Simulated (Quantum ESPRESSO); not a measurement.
# Zn5Cd3S8 (Cd on 38 % of the Zn sites, one arrangement): spectral function in the small cell's zone, part 2 of 2

How much of the parent's band structure survives the second element in Zn5Cd3S8 (Cd on 38 % of the Zn sites, one arrangement)? Spin–orbit coupling is left out of the bands unless a step names it.

Quantum ESPRESSO 7.5; DFT, LDA, plane waves, ultrasoft GBRV pseudopotentials, scalar-relativistic.

So far, gap on the k-mesh (eV): step 2 (relaxation) 1.28.

The structure was built from a prototype and need not be the compound's stable phase.

## Step 5: Unfolding onto the small cell (continued)

A(k,E), total over k along the path and E. Zero: valence-band maximum.

Values in eV⁻¹, 12 rows by 16 columns, each cell a mean:
```
0.05 0.08 0.49 1.11 1.51 0.69 0.12 0.05 0.03 0.08 0.66 0.64 0.58 0.77 0.92 1.47
0.04 0.07 0.07 0.08 0.08 0.25 0.65 0.40 0.23 0.62 0.36 0.57 0.61 0.19 0.10 0.08
0.24 0.22 0.15 0.09 0.07 0.22 0.98 1.18 1.22 0.93 0.68 0.34 0.31 0.68 0.15 0.08
0.68 0.67 0.74 0.43 0.11 0.60 0.09 0.17 0.30 0.16 0.05 0.03 0.03 0.15 0.63 0.15
0.06 0.06 0.07 0.50 0.81 0.19 0.04 0.03 0.04 0.03 0.02 0.02 0.03 0.04 0.22 0.78
0.08 0.10 0.20 0.61 1.09 0.25 0.06 0.04 0.04 0.03 0.03 0.03 0.05 0.12 0.37 1.07
1.38 1.46 1.46 1.57 1.49 1.72 0.70 0.15 0.11 0.10 0.10 0.21 0.66 0.96 1.50 1.49
0.33 0.25 0.36 0.47 0.13 0.63 1.21 1.36 0.70 0.61 0.79 0.73 0.52 0.76 0.67 0.15
0.08 0.12 0.57 0.07 0.05 0.11 0.63 0.47 1.05 1.12 0.81 0.76 0.68 0.65 0.17 0.05
0.11 0.55 0.17 0.04 0.04 0.05 0.17 0.66 0.29 0.30 0.41 0.47 0.72 0.26 0.05 0.04
0.79 0.41 0.11 0.10 0.10 0.10 0.11 0.25 0.73 0.77 0.83 0.74 0.28 0.12 0.10 0.09
2.10 1.69 1.42 1.33 1.33 1.33 1.48 1.78 2.09 2.13 2.14 2.07 1.81 1.49 1.35 1.32
```
Columns: k along the path (Å⁻¹) from 0 to 3.70 (not evenly spaced); rows upwards: E (eV) from -6.24 to 6.16.

Peaks of A(k,E) at the labelled points: for each region the eleven nearest the zero at most, each over 6 % of that point's highest, and the highest may be left out; weight and spread sum the levels within three half widths or 0.3 eV, so near peaks share levels. Peaks of the spectral function:

| point | weight on | E (eV) | A (1/eV) | weight near the peak | rms spread of levels (eV) |
| --- | --- | --- | --- | --- | --- |
| L | total | -6.02 | 4.067 | 3.076 | 0.156 |
| L | total | -5.14 | 2.06 | 0.932 | 0.052 |
| L | total | -4.34 | 0.3 | 0.092 | 0.116 |
| L | total | -0.84 | 3.182 | 1.913 | 0.089 |
| L | total | 2.84 | 1.647 | 0.997 | 0.155 |
| Γ | total | -6.06 | 3.128 | 2.594 | 0.172 |
| Γ | total | -0.02 | 5.537 | 2.735 | 0.036 |
| Γ | total | 1.28 | 2.156 | 0.975 | 0 |
| Γ | total | 6.1 | 5.313 | 2.518 | 0.009 |
| X | total | -6.02 | 4.008 | 3.272 | 0.16 |
| X | total | -5.12 | 0.491 | 0.392 | 0.177 |
| X | total | -4.7 | 0.922 | 0.973 | 0.258 |
| X | total | -4.32 | 1.4 | 0.882 | 0.18 |
| X | total | -2.18 | 3.941 | 1.938 | 0.033 |
| X | total | 3.24 | 1.915 | 0.91 | 0.104 |
| X | total | 3.84 | 1.657 | 0.948 | 0.111 |
| U | total | -6.22 | 3.828 | 3.331 | 0.187 |
| U | total | -4.58 | 1.927 | 0.936 | 0.109 |
| U | total | -3.72 | 0.371 | 0.13 | 0.197 |
| U | total | -3.02 | 2.092 | 0.952 | 0 |
| U | total | -1.82 | 1.86 | 0.937 | 0.07 |
| U | total | -1.02 | 0.261 | 0.109 | 0.138 |
| U | total | 3.96 | 1.502 | 0.812 | 0.138 |
| U | total | 5.4 | 1.561 | 0.815 | 0.122 |
| K | total | -6.1 | 3.795 | 3.269 | 0.188 |
| K | total | -4.48 | 1.548 | 0.962 | 0.181 |
| K | total | -3.02 | 2.079 | 0.944 | 0 |
| K | total | -1.76 | 1.87 | 0.993 | 0.109 |
| K | total | 3.86 | 1.843 | 0.946 | 0.138 |
| K | total | 5.36 | 1.475 | 0.751 | 0.091 |

Edge weights, by row:

| state (among the solved points) | E (eV) | k1 | k2 | k3 | weight |
| --- | --- | --- | --- | --- | --- |
| valence top | 0 | 0 | 0 | 0 | 0.902 |
| valence top | 0 | 0 | 0.5 | 0 | 0.06 |
| conduction bottom | 1.28 | 0 | 0 | 0 | 0.975 |
| conduction bottom | 1.28 | 0 | 0.5 | 0 | 0.016 |

States with weight above 0.08 nearest the zero at L of the zone, within the window kept, -6.4 to 6.2 eV (levels that the program groups as degenerate share a row):

| E (eV) | weight, total |
| --- | --- |
| -5.18 | 0.24 |
| -5.12 | 0.60 |
| -4.33 | 0.08 |
| -1.00 | 0.32 |
| -0.99 | 0.15 |
| -0.89 | 0.56 |
| -0.79 | 0.32 |
| -0.77 | 0.56 |
| 2.70 | 0.24 |
| 2.86 | 0.61 |

States with weight above 0.08 nearest the zero at Γ of the zone, within the window kept, -6.4 to 6.2 eV (levels that the program groups as degenerate share a row):

| E (eV) | weight, total |
| --- | --- |
| -6.37 | 0.20 |
| -6.27 | 0.10 |
| -6.20 | 0.09 |
| -6.06 | 0.97 |
| -6.01 | 0.13 |
| -0.08 | 0.93 |
| 0.00 | 1.80 |
| 1.28 | 0.97 |
| 6.10 | 1.62 |
| 6.12 | 0.90 |

States with weight above 0.08 nearest the zero at X of the zone, within the window kept, -6.4 to 6.2 eV (levels that the program groups as degenerate share a row):

| E (eV) | weight, total |
| --- | --- |
| -4.70 | 0.30 |
| -4.33 | 0.58 |
| -2.23 | 0.65 |
| -2.20 | 0.32 |
| -2.18 | 0.33 |
| -2.15 | 0.64 |
| 3.24 | 0.61 |
| 3.25 | 0.23 |
| 3.83 | 0.63 |
| 4.07 | 0.32 |

States with weight above 0.08 nearest the zero at U of the zone, within the window kept, -6.4 to 6.2 eV (levels that the program groups as degenerate share a row):

| E (eV) | weight, total |
| --- | --- |
| -4.57 | 0.84 |
| -3.01 | 0.95 |
| -1.90 | 0.25 |
| -1.80 | 0.66 |
| 3.42 | 0.13 |
| 3.57 | 0.09 |
| 3.96 | 0.63 |
| 4.12 | 0.09 |
| 5.39 | 0.69 |
| 5.76 | 0.10 |

## Step 6: Summary of results

```
least gap of the main run, on its meshes and path                                                       : 1.28 eV
valence top among the solved points                                                                     : 0.00 eV, weight 0.90 at (0.00, 0.00, 0.00) of the small cell's zone
conduction bottom among the solved points                                                               : 1.28 eV, weight 0.97 at (0.00, 0.00, 0.00) of the small cell's zone
weight of the stored levels near the edges (6 eV each way at most) held by levels of under half a state : 32 %, in 14.3 levels a point
```

In words: In Zn5Cd3S8 (Cd on 38 % of the Zn sites, one arrangement), 43 % of the unfolded weight of the stored levels near the edges (6 eV each way at most) lies in levels of weight 0.8 or more, which follow one band of the small cell, and 32 % in levels under 0.5 (counting the strongest levels, 40 or so a point); close or degenerate levels can share a band's weight without a visible splitting, and the cell has a gap of 1.28 eV. At 21.2 eV the valence spectrum has its highest listed peaks within 10.5 eV at 1.3 eV (S 3p), 6.2 eV (Zn 3d) and 7.4 eV (Cd 4d). At 1486.7 eV the valence spectrum has its highest listed peaks within 13 eV at 6.2 eV (Zn 3d) and 7.4 eV (Cd 4d). The shell named is the one with most of the intensity, cross sections included, not always the one with most states there. In the main run, from 1486.7 eV towards hard X-rays the S 3s share grows by 21 points, as its cross section falls more slowly with photon energy than those of the shells it gains on. Semilocal functionals put filled localised shells such as Cd 4d too near the top of the filled states. The spectra rest on a 4×4×4 mesh, so closely spaced maxima can be ripples of the mesh. Spin–orbit coupling is left out, which matters for the heavy atoms here. Semilocal Kohn–Sham gaps are too small. Point labels of the unfolded spectra are those of the small cell's ideal zone; band tables of other cells use their own zones, and a strained cell shifts the points a little. One cell of 16 atoms and one direction of each star were sampled; over many such cells the split levels would merge into broadened bands.

Measured cost of this study's runs, whether or not they are used above (LDA, Zn5Cd3S8, 16 atoms, cutoff 544.2 eV), all on 4 MPI ranks of Arm Neoverse V1, shared host:

| program | run | k-mesh | wall time |
| --- | --- | --- | --- |
| Quantum ESPRESSO's pw.x | relaxation of atoms | 4×4×4 | 17 min |
| Quantum ESPRESSO's pw.x | SCF | 4×4×4 | 3.2 min |
| Quantum ESPRESSO's projwfc.x | projections | 4×4×4 | 3.6 s |
| Quantum ESPRESSO's pw.x | bands at fixed density | – | 9.3 min |

Each time is that of one step. Some steps read the files of earlier runs, which need not all be listed here.

[Logs are printed without paths, hosts, clocks, repeated set-up lines and the standing remarks that a program may print on its own settings, such as how far it seeks lower states.]

[Hosts, paths, dates, database ids (printed as entryN), source tags and the programs' standing remarks are cut or masked in the printed files.]

[Maps of the electrostatic potential energy from the unnamed code leave out the sawtooth potential of an applied field or a dipole correction, so their vacuum need not be flat; work functions include it.]
